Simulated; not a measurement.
# Rutile SnO2, size series (96 atoms): a short ab initio trajectory

Wanted: a short trajectory of rutile SnO2, size series (96 atoms) with its pair distributions.

Method: Kohn-Sham DFT, PBE, PAW (set soft_2), plane waves.

### Step 1. The starting structure

The cell holds 96 atoms: 32 Sn and 64 O. Cell: a = 9.474 Å, b = 9.474 Å, c = 12.744 Å, α = 90.0°, β = 90.0°, γ = 90.0°. It derives from SnO2 (rutile), repeated 2×2×4. Rutile SnO2 (cell 4.737, 4.737, 3.186, 90, 90, 90), 2 x 2 x 4 conventional cells; ideal positions.

Before any run, some limits are plain. Only the Γ point is sampled, in a cell whose shortest periodic width is 9 Å.

### Step 2. Dynamics started at 600 K

Without a thermostat the total energy must stay constant, which tests forces and time step. The time step is 1.0 fs.

input.yaml

```yaml
crystal:
  lattice:
    - [9.474, 0.0, 0.0]
    - [0.0, 9.474, 0.0]
    - [0.0, 0.0, 12.744]
  atoms:
    - { symbol: Sn, position: [0.0, 0.0, 0.0] }
    - { symbol: Sn, position: [0.25, 0.25, 0.125] }
    - { symbol: O, position: [0.1535, 0.1535, 0.0] }
    - { symbol: O, position: [0.3465, 0.3465, 0.0] }
    - { symbol: O, position: [0.0965, 0.4035, 0.125] }
    - { symbol: O, position: [0.4035, 0.0965, 0.125] }
    - { symbol: Sn, position: [0.0, 0.0, 0.25] }
    - { symbol: Sn, position: [0.25, 0.25, 0.375] }
    - { symbol: O, position: [0.1535, 0.1535, 0.25] }
    - { symbol: O, position: [0.3465, 0.3465, 0.25] }
    - { symbol: O, position: [0.0965, 0.4035, 0.375] }
    - { symbol: O, position: [0.4035, 0.0965, 0.375] }
    - { symbol: Sn, position: [0.0, 0.0, 0.5] }
    - { symbol: Sn, position: [0.25, 0.25, 0.625] }
    - { symbol: O, position: [0.1535, 0.1535, 0.5] }
    - { symbol: O, position: [0.3465, 0.3465, 0.5] }
    - { symbol: O, position: [0.0965, 0.4035, 0.625] }
    - { symbol: O, position: [0.4035, 0.0965, 0.625] }
    - { symbol: Sn, position: [0.0, 0.0, 0.75] }
    - { symbol: Sn, position: [0.25, 0.25, 0.875] }
    - { symbol: O, position: [0.1535, 0.1535, 0.75] }
    - { symbol: O, position: [0.3465, 0.3465, 0.75] }
    - { symbol: O, position: [0.0965, 0.4035, 0.875] }
    - { symbol: O, position: [0.4035, 0.0965, 0.875] }
    - { symbol: Sn, position: [0.0, 0.5, 0.0] }
    - { symbol: Sn, position: [0.25, 0.75, 0.125] }
    - { symbol: O, position: [0.1535, 0.6535, 0.0] }
    - { symbol: O, position: [0.3465, 0.8465, 0.0] }
    - { symbol: O, position: [0.0965, 0.9035, 0.125] }
    - { symbol: O, position: [0.4035, 0.5965, 0.125] }
    - { symbol: Sn, position: [0.0, 0.5, 0.25] }
    - { symbol: Sn, position: [0.25, 0.75, 0.375] }
    - { symbol: O, position: [0.1535, 0.6535, 0.25] }
    - { symbol: O, position: [0.3465, 0.8465, 0.25] }
    - { symbol: O, position: [0.0965, 0.9035, 0.375] }
    - { symbol: O, position: [0.4035, 0.5965, 0.375] }
    - { symbol: Sn, position: [0.0, 0.5, 0.5] }
    - { symbol: Sn, position: [0.25, 0.75, 0.625] }
    - { symbol: O, position: [0.1535, 0.6535, 0.5] }
    - { symbol: O, position: [0.3465, 0.8465, 0.5] }
    - { symbol: O, position: [0.0965, 0.9035, 0.625] }
    - { symbol: O, position: [0.4035, 0.5965, 0.625] }
    - { symbol: Sn, position: [0.0, 0.5, 0.75] }
    - { symbol: Sn, position: [0.25, 0.75, 0.875] }
    - { symbol: O, position: [0.1535, 0.6535, 0.75] }
    - { symbol: O, position: [0.3465, 0.8465, 0.75] }
    - { symbol: O, position: [0.0965, 0.9035, 0.875] }
    - { symbol: O, position: [0.4035, 0.5965, 0.875] }
    - { symbol: Sn, position: [0.5, 0.0, 0.0] }
    - { symbol: Sn, position: [0.75, 0.25, 0.125] }
    - { symbol: O, position: [0.6535, 0.1535, 0.0] }
    - { symbol: O, position: [0.8465, 0.3465, 0.0] }
    - { symbol: O, position: [0.5965, 0.4035, 0.125] }
    - { symbol: O, position: [0.9035, 0.0965, 0.125] }
    - { symbol: Sn, position: [0.5, 0.0, 0.25] }
    - { symbol: Sn, position: [0.75, 0.25, 0.375] }
    - { symbol: O, position: [0.6535, 0.1535, 0.25] }
    - { symbol: O, position: [0.8465, 0.3465, 0.25] }
    - { symbol: O, position: [0.5965, 0.4035, 0.375] }
    - { symbol: O, position: [0.9035, 0.0965, 0.375] }
    - { symbol: Sn, position: [0.5, 0.0, 0.5] }
    - { symbol: Sn, position: [0.75, 0.25, 0.625] }
    - { symbol: O, position: [0.6535, 0.1535, 0.5] }
    - { symbol: O, position: [0.8465, 0.3465, 0.5] }
    - { symbol: O, position: [0.5965, 0.4035, 0.625] }
    - { symbol: O, position: [0.9035, 0.0965, 0.625] }
    - { symbol: Sn, position: [0.5, 0.0, 0.75] }
    - { symbol: Sn, position: [0.75, 0.25, 0.875] }
    - { symbol: O, position: [0.6535, 0.1535, 0.75] }
    - { symbol: O, position: [0.8465, 0.3465, 0.75] }
    - { symbol: O, position: [0.5965, 0.4035, 0.875] }
    - { symbol: O, position: [0.9035, 0.0965, 0.875] }
    - { symbol: Sn, position: [0.5, 0.5, 0.0] }
    - { symbol: Sn, position: [0.75, 0.75, 0.125] }
    - { symbol: O, position: [0.6535, 0.6535, 0.0] }
    - { symbol: O, position: [0.8465, 0.8465, 0.0] }
    - { symbol: O, position: [0.5965, 0.9035, 0.125] }
    - { symbol: O, position: [0.9035, 0.5965, 0.125] }
    [... 12 atom lines left out ...]
    - { symbol: Sn, position: [0.5, 0.5, 0.75] }
    - { symbol: Sn, position: [0.75, 0.75, 0.875] }
    - { symbol: O, position: [0.6535, 0.6535, 0.75] }
    - { symbol: O, position: [0.8465, 0.8465, 0.75] }
    - { symbol: O, position: [0.5965, 0.9035, 0.875] }
    - { symbol: O, position: [0.9035, 0.5965, 0.875] }
kpoints:
  mp_grid: { grid: [1, 1, 1] }
hamiltonian:
  xc: pbe
scf:
  occupations: { method: fixed }
output:
  forces: true
  stress: true
md:
  timestep: 1.0
  n_steps: 150
  ensemble: nve
  temperature: 600
  initial_velocities: maxwell_boltzmann
  seed: 8427
```

Launch:

```bash
dft run input.yaml --threads 4 --pin off --max-ram 8192MiB --backend cpu --events-out ev --progress --plain --runs-dir out
```

Numbers of over 12 decimals in the logs are rounded to 6 here.

What it wrote:

```text
Warning: md: disabling space-group detection — thermal motion breaks the input geometry's symmetry, so no spatial operation reduces the k-mesh or symmetrises the density; time reversal is kept, so that k and −k are solved as one point where they differ and the mesh holds both, and exact exchange and, on two spinor components, a DFT+U term hold to it where the run has them: [...]
Warning: output.stress: scf.convergence.dr2_threshold = 9.6e-8 eV (the default of an md: trajectory) is looser than the 9.6e-9 eV advised for a printed stress (1e-10 eV for each atom of the cell: 96). What an SCF threshold leaves in a stress goes as its square root, and in the free energy as the threshold itself, and one threshold admits the most on a small cell: [...]
Engine: dft, aarch64-unknown-linux-gnu
Pseudopotentials: kind: paw
Pseudopotential: Sn, paw, valence charge 14, recommended cutoff 420 eV (normal), Sn.paw
Pseudopotential: O, paw, valence charge 6, recommended cutoff 420 eV (normal), O.paw
[... 5 lines on functional and potentials left out ...]
Crystal: 96 atoms, lattice volume = 1143.859 Å³
Basis set: ecut = 420 eV, 22419 PW (Γ), exchange–correlation on 128×128×180 points (8 copies of the dense FFT grid, shifted against one another)
Bands: 512, of which v1, the nominal top of the filled ones, is band 416 counted from 1 (415 counted from 0)
Symmetry: 1 space group operations
k-points: 1
[... 5 lines on functional and potentials left out ...]
Initial density: superposition of atomic densities (neutral atoms: chi_scale 0, normalization atom), corrected by the library's trained network
Initial wavefunctions: pseudopotential atomic-orbital guess
Functional: x = pbe(κ = 0.804, μ = 0.219515), c = pbe(β = 0.066725)
SCF iter   1: F=—  HF=-229084.785377 eV  |F-HF|=—  |Δ(HF+E_count)|=         —  Δρ=1.14e-3  dr2=4.21e-3  ethr=1.77e-3  ⟨swp⟩=4.0  Hψ=1743  notcnv=0  defer=93
preconditioner: auto → Resta (q_TF=auto, 2.587 Å⁻¹)  ε∞=3.6  [insulator: Δε(μ)=1.287 eV  Ē_g=19.762 eV  n_scr=350 (ndim 8)  ℏωp=31.7 eV  f_vac=0.027  ε∞_Penn≈3.6]
SCF iter   2: F=—  HF=-229084.807537 eV  |F-HF|=—  |Δ(HF+E_count)|=   2.22e-2  Δρ=6.18e-4  dr2=1.66e-3  ethr=5.07e-7  ⟨swp⟩=3.0  Hψ=1015  notcnv=0  defer=93
SCF iter   3: F=—  HF=-229084.812715 eV  |F-HF|=—  |Δ(HF+E_count)|=   5.18e-3  Δρ=3.21e-4  dr2=9.39e-4  ethr=1.99e-7  ⟨swp⟩=2.0  Hψ=840  notcnv=0  defer=93
SCF iter   4: F=—  HF=-229084.812681 eV  |F-HF|=—  |Δ(HF+E_count)|=   3.46e-5  Δρ=9.01e-5  dr2=7.71e-5  ethr=1.13e-7  ⟨swp⟩=3.0  Hψ=671  notcnv=0  defer=93
SCF iter   5: F=—  HF=-229084.812717 eV  |F-HF|=—  |Δ(HF+E_count)|=   3.61e-5  Δρ=1.73e-5  dr2=2.13e-6  ethr=9.27e-9  ⟨swp⟩=2.0  Hψ=787  notcnv=0  defer=89
SCF iter   6: F=—  HF=-229084.812720 eV  |F-HF|=—  |Δ(HF+E_count)|=   3.41e-6  Δρ=1.51e-5  dr2=2.12e-6  ethr=2.56e-10  ⟨swp⟩=2.0  Hψ=679  notcnv=0  defer=89
SCF iter   7: F=—  HF=-229084.812720 eV  |F-HF|=—  |Δ(HF+E_count)|=   2.93e-7  Δρ=5.09e-6  dr2=2.51e-7  ethr=2.54e-10  ⟨swp⟩=2.0  Hψ=664  notcnv=0  defer=89
SCF iter   8: F=-229084.812720 eV  HF=-229084.812720 eV  |F-HF|=1.27e-8  |Δ(HF+E_count)|=   4.79e-8  Δρ=1.29e-6  dr2=1.79e-8  ethr=1.15e-11  ⟨swp⟩=4.0  Hψ=1527  notcnv=0
SCF 1 converged in 8 iterations: F = -229084.812720 eV  dr2 = 1.79e-8
  greatest PAW one-centre occupation: 0.996 electrons in one spin orbital (limit 2), on the Sn atom at site 12 (counted from 0), in its partial waves of l = 2
md step     0: t =     0.00 fs  T =   600.0 K  F+E_penalty+E_count = -229084.81271984 eV  E_kin = 7.367820 eV  conserved = -229077.44489990 eV  P_inst = 11.6508 GPa  (8 SCF iters)
[...]
md step     1: t =     1.00 fs  T =   594.8 K  F+E_penalty+E_count = -229084.74854082 eV  E_kin = 7.303850 eV  conserved = -229077.44469105 eV  P_inst = 11.6870 GPa  (8 SCF iters)
[...]
md step     2: t =     2.00 fs  T =   581.2 K  F+E_penalty+E_count = -229084.58086863 eV  E_kin = 7.136723 eV  conserved = -229077.44414578 eV  P_inst = 11.7436 GPa  (7 SCF iters)
md step     3: t =     3.00 fs  T =   559.9 K  F+E_penalty+E_count = -229084.31834853 eV  E_kin = 6.875051 eV  conserved = -229077.44329727 eV  P_inst = 11.8181 GPa  (8 SCF iters)
md step     4: t =     4.00 fs  T =   532.0 K  F+E_penalty+E_count = -229083.97446904 eV  E_kin = 6.532277 eV  conserved = -229077.44219172 eV  P_inst = 11.9064 GPa  (7 SCF iters)
md step     5: t =     5.00 fs  T =   498.9 K  F+E_penalty+E_count = -229083.56682598 eV  E_kin = 6.125935 eV  conserved = -229077.44089094 eV  P_inst = 12.0035 GPa  (4 SCF iters)
md step     6: t =     6.00 fs  T =   462.3 K  F+E_penalty+E_count = -229083.11613211 eV  E_kin = 5.676658 eV  conserved = -229077.43947370 eV  P_inst = 12.1036 GPa  (4 SCF iters)
md step     7: t =     7.00 fs  T =   424.0 K  F+E_penalty+E_count = -229082.64500704 eV  E_kin = 5.206986 eV  conserved = -229077.43802102 eV  P_inst = 12.2006 GPa  (2 SCF iters)
md step     8: t =     8.00 fs  T =   386.0 K  F+E_penalty+E_count = -229082.17661030 eV  E_kin = 4.739985 eV  conserved = -229077.43662504 eV  P_inst = 12.2883 GPa  (3 SCF iters)
md step     9: t =     9.00 fs  T =   350.0 K  F+E_penalty+E_count = -229081.73319942 eV  E_kin = 4.297825 eV  conserved = -229077.43537443 eV  P_inst = 12.3606 GPa  (2 SCF iters)
md step    10: t =    10.00 fs  T =   317.6 K  F+E_penalty+E_count = -229081.33471488 eV  E_kin = 3.900370 eV  conserved = -229077.43434476 eV  P_inst = 12.4125 GPa  (7 SCF iters)
md step    11: t =    11.00 fs  T =   290.2 K  F+E_penalty+E_count = -229080.99750823 eV  E_kin = 3.563906 eV  conserved = -229077.43360235 eV  P_inst = 12.4399 GPa  (3 SCF iters)
md step    12: t =    12.00 fs  T =   268.7 K  F+E_penalty+E_count = -229080.73333006 eV  E_kin = 3.300134 eV  conserved = -229077.43319589 eV  P_inst = 12.4402 GPa  (3 SCF iters)
md step    13: t =    13.00 fs  T =   253.7 K  F+E_penalty+E_count = -229080.54866866 eV  E_kin = 3.115531 eV  conserved = -229077.43313798 eV  P_inst = 12.4122 GPa  (2 SCF iters)
md step    14: t =    14.00 fs  T =   245.2 K  F+E_penalty+E_count = -229080.44450770 eV  E_kin = 3.011096 eV  conserved = -229077.43341149 eV  P_inst = 12.3564 GPa  (4 SCF iters)
md step    15: t =    15.00 fs  T =   242.9 K  F+E_penalty+E_count = -229080.41652742 eV  E_kin = 2.982550 eV  conserved = -229077.43397718 eV  P_inst = 12.2747 GPa  (2 SCF iters)
md step    16: t =    16.00 fs  T =   246.0 K  F+E_penalty+E_count = -229080.45571288 eV  E_kin = 3.020935 eV  conserved = -229077.43477779 eV  P_inst = 12.1708 GPa  (3 SCF iters)
md step    17: t =    17.00 fs  T =   253.6 K  F+E_penalty+E_count = -229080.54930317 eV  E_kin = 3.113563 eV  conserved = -229077.43574030 eV  P_inst = 12.0493 GPa  (2 SCF iters)
md step    18: t =    18.00 fs  T =   264.3 K  F+E_penalty+E_count = -229080.68197486 eV  E_kin = 3.245195 eV  conserved = -229077.43677966 eV  P_inst = 11.9155 GPa  (3 SCF iters)
md step    19: t =    19.00 fs  T =   276.8 K  F+E_penalty+E_count = -229080.83713732 eV  E_kin = 3.399325 eV  conserved = -229077.43781194 eV  P_inst = 11.7756 GPa  (2 SCF iters)
md step    20: t =    20.00 fs  T =   289.9 K  F+E_penalty+E_count = -229080.99821343 eV  E_kin = 3.559450 eV  conserved = -229077.43876363 eV  P_inst = 11.6355 GPa  (7 SCF iters)
md step    21: t =    21.00 fs  T =   302.1 K  F+E_penalty+E_count = -229081.14980100 eV  E_kin = 3.710221 eV  conserved = -229077.43957971 eV  P_inst = 11.5007 GPa  (4 SCF iters)
md step    22: t =    22.00 fs  T =   312.6 K  F+E_penalty+E_count = -229081.27863006 eV  E_kin = 3.838410 eV  conserved = -229077.44022016 eV  P_inst = 11.3768 GPa  (3 SCF iters)
md step    23: t =    23.00 fs  T =   320.3 K  F+E_penalty+E_count = -229081.37426584 eV  E_kin = 3.933609 eV  conserved = -229077.44065724 eV  P_inst = 11.2680 GPa  (3 SCF iters)
[...]
md step   143: t =   143.00 fs  T =   318.8 K  F+E_penalty+E_count = -229081.35267300 eV  E_kin = 3.914849 eV  conserved = -229077.43782422 eV  P_inst = 11.4297 GPa  (2 SCF iters)
md step   144: t =   144.00 fs  T =   312.6 K  F+E_penalty+E_count = -229081.27611382 eV  E_kin = 3.838675 eV  conserved = -229077.43743884 eV  P_inst = 11.5010 GPa  (3 SCF iters)
md step   145: t =   145.00 fs  T =   307.2 K  F+E_penalty+E_count = -229081.20919026 eV  E_kin = 3.772087 eV  conserved = -229077.43710278 eV  P_inst = 11.5700 GPa  (2 SCF iters)
md step   146: t =   146.00 fs  T =   303.0 K  F+E_penalty+E_count = -229081.15733376 eV  E_kin = 3.720497 eV  conserved = -229077.43683678 eV  P_inst = 11.6343 GPa  (4 SCF iters)
md step   147: t =   147.00 fs  T =   300.3 K  F+E_penalty+E_count = -229081.12484039 eV  E_kin = 3.688181 eV  conserved = -229077.43665918 eV  P_inst = 11.6918 GPa  (2 SCF iters)
md step   148: t =   148.00 fs  T =   299.5 K  F+E_penalty+E_count = -229081.11458112 eV  E_kin = 3.677997 eV  conserved = -229077.43658377 eV  P_inst = 11.7411 GPa  (3 SCF iters)
md step   149: t =   149.00 fs  T =   300.6 K  F+E_penalty+E_count = -229081.12781277 eV  E_kin = 3.691198 eV  conserved = -229077.43661475 eV  P_inst = 11.7809 GPa  (2 SCF iters)
[...]
md step   150: t =   150.00 fs  T =   303.5 K  F+E_penalty+E_count = -229081.16410084 eV  E_kin = 3.727356 eV  conserved = -229077.43674506 eV  P_inst = 11.8108 GPa  (7 SCF iters)
SCF converged after 7 iterations
Free energy (F): -229081.164101 eV
Harris-Foulkes:  -229081.164101 eV  (|F-HF|=4.05e-8)
Internal energy: -229081.164101 eV  (E = F + TS)
E sigma→0 (E₀):  -229081.164101 eV
Fermi energy:    9.614430 eV
--- Per-component energies (eV) ---
  E_band       = -1818.533526
  E_kinetic    = 17366.230107
  E_local      = -45722.795139  (includes V_loc(G=0)·N_el)
  E_nonlocal   = 2160.072275
  E_hartree    = 23837.258863
  E_xc         = -16878.630047
  E_vxc        = -9024.182268  (∫ρ·V_xc dr)
  E_paw        = -142887.809973  (= ΣΔE_a)
  E_vpaw       = -14272.529833  (= ΣTr[D̂ρ^β])
  E_aug_tail   = 0.158427  (compensation charges beyond the density's cutoff)
  E_ewald      = -66955.648613
  E_smearing   = -0.000000  (= −TS)
  E_closure    = 0.000000  (closes the sum)
  Σ components = -229081.164101   (vs F -229081.164101, Δ=0.00e0)
--- Forces (eV/Å), atoms counted from 1 ---
  atom   1  Sn    -0.69466631     1.22312596     1.02453243
  atom   2  Sn    -0.55324528    -0.30218546     1.18845614
  atom   3  O      0.80981616     0.26427816     0.11924561
  atom   4  O     -0.29834845    -0.44752846     0.78353113
  atom   5  O      0.48711567    -0.39041708    -0.95699891
  atom   6  O      0.04926073    -0.36105787    -0.34417532
  atom   7  Sn    -0.61931593    -0.04142200    -0.61133820
  atom   8  Sn    -1.03397401    -1.65353568     1.11841747
  atom   9  O      0.56153551     0.07992869     0.35147738
  atom  10  O      0.39362102     0.69447729    -1.79544898
  atom  11  O     -0.98332411     1.10644473     0.28427706
  atom  12  O     -0.27399663     0.71545916     1.17945274
  atom  13  Sn     0.79378888     1.04213912    -1.43932579
  atom  14  Sn    -1.78410135    -1.30480307     0.40497878
[...]
atom  95  O      0.88932154    -0.97329743    -0.09194063
  atom  96  O      0.38229064    -0.35485947     0.39057489
  max |Σ_I F_I| component: 5.36e-5 eV/Å
--- Stress (GPa, compression-positive) ---
       10.731658       0.104022      -0.194472
        0.104022      10.393702      -0.038475
       -0.194472      -0.038475      13.251964
  P = ⅓ Tr σ = 11.4591 GPa (114.591 kbar)
--- MD trajectory: 150 steps, t = 0.0 → 150.0 fs ---
  final state: T = 303.5 K   F+E_penalty+E_count = -229081.16410084 eV   E_kin = 3.727356 eV
  conserved energy: peak-to-peak 1.176e-2 eV (1.225e-4 eV/atom) over 150.0 fs
```

Wall time 27 min (4 threads of Arm Neoverse V2, shared host); peak memory 1.9 GiB.

In the SCF lines HF is the Harris–Foulkes energy and dr2 the Hartree energy of the density residual, in eV; the loop may stop once dr2 is under the threshold and the program's other checks hold. Hψ counts applications of the Hamiltonian.

The program notes that the SCF threshold is loose for the stress and it switched symmetry off.

Rows from the run:

```csv
time (fs),T (K),potential (meV/atom),conserved (meV/atom)
0.0,600,0.0,0.00
10.0,318,36.2,0.11
20.0,290,39.7,0.06
30.0,283,40.6,0.06
40.0,192,52.3,0.09
50.0,271,42.1,0.07
60.0,331,34.5,0.06
70.0,300,38.5,0.07
80.0,281,40.8,0.08
90.0,299,38.6,0.07
100.0,280,41.0,0.08
110.0,308,37.4,0.06
120.0,254,44.4,0.08
130.0,298,38.7,0.07
140.0,337,33.7,0.06
150.0,304,38.0,0.08
```

Mean square displacement from the first frame to the last: Sn 0.0069 Å², O 0.013 Å².

Mean square displacement against time lag:

```csv
time lag (fs),O (Å²),Sn (Å²)
1.0,4.8e-5,5.7e-6
4.0,7.6e-4,9.0e-5
7.0,0.00224,2.7e-4
10.0,0.00435,5.4e-4
16.0,0.00972,0.00131
19.0,0.0126,0.00179
22.0,0.0153,0.00231
25.0,0.0177,0.00287
28.0,0.0198,0.00345
31.0,0.0214,0.00405
34.0,0.0227,0.00466
41.0,0.0244,0.00605
44.0,0.0250,0.00663
47.0,0.0257,0.00719
50.0,0.0265,0.00773
53.0,0.0276,0.00825
56.0,0.0289,0.00874
59.0,0.0305,0.00921
65.0,0.0340,0.0101
68.0,0.0357,0.0105
71.0,0.0373,0.0108
75.0,0.0390,0.0112
```

Over the second half of 150 fs the temperature averages 294 K with swings of 23 K r.m.s. The conserved energy stays within 0.12 meV/atom, peak to peak. From first frame to last O has the largest mean square displacement, 0.013 Å² at the end; the farthest move is 0.24 Å. The mean temperature of 294 K lies well off the 600 K of the input: without a thermostat, part of the starting kinetic energy flows into potential energy (about half from a start near a minimum). The run spans 0.15 ps, too short for its means to be equilibrium values.

### Step 3. Structure statistics late in the run

The g(r) is a mean over the second half; what follows it is taken at the last frame.

Density 7.00 g/cm³, 11.92 Å³ an atom.

Mean of 14 frames. Pair distribution functions g(r), in bins of 0.1 Å:

```csv
r (Å),total,O-O,O-Sn,Sn-Sn
1.85,0.00,0.00,0.00,0.00
1.95,0.95,0.00,2.15,0.00
2.05,6.54,0.00,14.70,0.00
2.15,1.44,0.00,3.24,0.00
2.25,0.03,0.00,0.08,0.00
2.35,0.00,0.00,0.00,0.00
2.45,0.01,0.02,0.00,0.00
2.55,0.36,0.82,0.00,0.00
2.65,0.58,1.31,0.00,0.00
2.75,0.77,1.73,0.00,0.00
2.85,2.24,5.04,0.00,0.00
2.95,2.20,4.94,0.00,0.00
3.05,0.85,1.89,0.00,0.11
3.15,1.14,1.69,0.00,3.47
3.25,0.82,1.32,0.02,2.03
3.35,0.43,0.72,0.26,0.00
3.45,0.60,0.62,0.73,0.00
3.55,0.85,0.41,1.34,0.66
3.65,1.59,0.22,1.65,6.79
3.75,2.05,0.08,2.54,8.00
3.85,0.88,0.02,1.68,1.10
3.95,0.13,0.05,0.23,0.00
4.05,0.83,1.08,0.79,0.00
4.15,1.28,1.24,1.65,0.00
4.25,0.94,0.16,1.96,0.00
4.35,0.65,0.01,1.46,0.00
4.45,0.28,0.20,0.41,0.10
4.55,0.54,0.84,0.24,0.54
4.65,1.50,1.49,1.49,1.61
4.75,1.71,1.48,2.05,1.25
4.85,1.54,1.01,2.16,1.21
4.95,1.43,1.04,2.11,0.31
5.05,0.93,1.59,0.49,0.06
5.15,0.89,1.96,0.04,0.00
5.25,0.77,1.74,0.00,0.00
5.35,0.88,1.98,0.00,0.00
5.45,0.56,1.18,0.08,0.03
5.55,0.81,0.57,1.00,0.95
5.65,1.69,1.15,2.00,2.60
5.75,1.38,1.36,0.74,4.04
5.85,1.48,1.20,0.90,4.92
5.95,1.04,0.98,1.08,1.10
6.05,0.98,0.94,1.25,0.03
6.15,0.90,0.47,1.55,0.00
```

Bonds by pair of elements; cutoffs follow the first minimum of g(r), held within bounds set by covalent radii, and pairs that aren't listed don't count as bonded:

```csv
pair A-B,cutoff (Å),bonds,mean length (Å),spread (Å),shortest (Å),B about A,A about B
O-Sn,2.52,192,2.06,0.047,1.94,3,6
```

How many atoms have how many bonded neighbours:

```csv
element,mean,3,6
O,3,64,0
Sn,6,0,32
```

Bond angles (no mean is given where the spread exceeds 20°):

```csv
angle,count,mean (°),spread (°)
O-Sn-O,480,-,-
Sn-O-Sn,192,120,13.3
```

Rings of the network by King's shortest-path rule, up to 12 atoms, one path for each pair of neighbours; H, halogens, alkali and alkaline-earth atoms are left out, and the last column divides by all other atoms, bonded or not:

```csv
ring size (atoms),rings,per network atom
4,32,0.333
6,128,1.33
8,91,0.948
```

For some of the pairs, g(r) has its first main peak near 2.89 Å (O-O) and 2.06 Å (O-Sn). Counting bonds as in the table, all O atoms have 3 and all Sn atoms have 6 bonded neighbours. Rings of 6 atoms are the most common (51 % of those counted); sizes run from 4 to 8.

[end of part 1 of 2]

[Logs are printed without paths, hosts, clocks, repeated set-up lines and the standing remarks that a program may print on its own settings, such as how far it seeks lower states.]

[Hosts, paths, dates, database ids (printed as entryN), source tags and the programs' standing remarks are cut or masked in the printed files.]
